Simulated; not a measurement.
Entries from a set of simulations; values are calculated unless marked as measured.

```
Simulated STM of W(100)-c(2x2)-Mn surface alloy
1.0
     4.46891    0.00000    0.00000
     0.00000    4.46891    0.00000
     0.00000    0.00000   23.62000
W Mn
9 1
Direct
  0.00000 0.00000 0.35986
  0.50000 0.50000 0.35986
  0.00000 0.50000 0.42676
  0.50000 0.00000 0.42676
  0.00000 0.00000 0.49294
  0.50000 0.50000 0.49487
  0.00000 0.50000 0.56281
  0.50000 0.00000 0.56281
  0.00000 0.00000 0.62152
  0.50000 0.50000 0.62873
# method: plane-wave DFT, PBE, built-in PAW; Tersoff-Hamann images (and 3 further levels or steps)
# program: unnamed code
# settings of one run: cutoff 420 eV, 14×14×1 k-mesh, Fermi-Dirac occupations, smearing width 0.05 eV, collinear spin, surface W(100)-c(2x2)-Mn surface alloy, biases (-0.1, -0.5, -1, 0.1, 0.5, 1) V, heights (2.5, 4) Å, PAW set soft 2, starting moments 0 0 0 0 0 0 0 0 0 3.5 μB
# cost: 6 runs, 18 min in all on 4 threads of Arm Neoverse V1, shared host (the runs of this entry)
# notes: The run is spin-polarised, with a total moment of 4.26 μB a cell (absolute 4.91). The program’s warnings: xc potential rough in thin density. Windows of 0.1 eV or less hold few states of the mesh, so their images are sensitive to sampling. The in-plane cell was held at the value typed in, not relaxed. Spin-orbit coupling is left out, which matters for the bands of elements this heavy.
# work function: 3.78 eV
# filled states, sample bias -0.1 V, setpoint the mean density at 2.5 Å: corrugation 0.16 Å, highest over W
# filled states, sample bias -0.1 V, setpoint the mean density at 4 Å: corrugation 0.017 Å, highest over W
# filled states, sample bias -0.5 V, setpoint the mean density at 2.5 Å: corrugation 0.18 Å, highest over Mn
# filled states, sample bias -0.5 V, setpoint the mean density at 4 Å: corrugation 0.096 Å, highest over Mn
# filled states, sample bias -1 V, setpoint the mean density at 2.5 Å: corrugation 0.40 Å, highest over Mn
# filled states, sample bias -1 V, setpoint the mean density at 4 Å: corrugation 0.27 Å, highest over Mn
# empty states, sample bias +0.1 V, setpoint the mean density at 2.5 Å: corrugation 0.35 Å, highest over W
# empty states, sample bias +0.1 V, setpoint the mean density at 4 Å: corrugation 0.11 Å, highest over W
# empty states, sample bias +0.5 V, setpoint the mean density at 2.5 Å: corrugation 0.39 Å, highest over W
# empty states, sample bias +0.5 V, setpoint the mean density at 4 Å: corrugation 0.16 Å, highest over W
# empty states, sample bias +1 V, setpoint the mean density at 2.5 Å: corrugation 0.72 Å, highest over W
# empty states, sample bias +1 V, setpoint the mean density at 4 Å: corrugation 0.39 Å, highest over W
```

[Logs are printed without paths, hosts, clocks, repeated set-up lines and the standing remarks that a program may print on its own settings, such as how far it seeks lower states.]

[Hosts, paths, dates, database ids (printed as entryN), source tags and the programs' standing remarks are cut or masked in the printed files.]
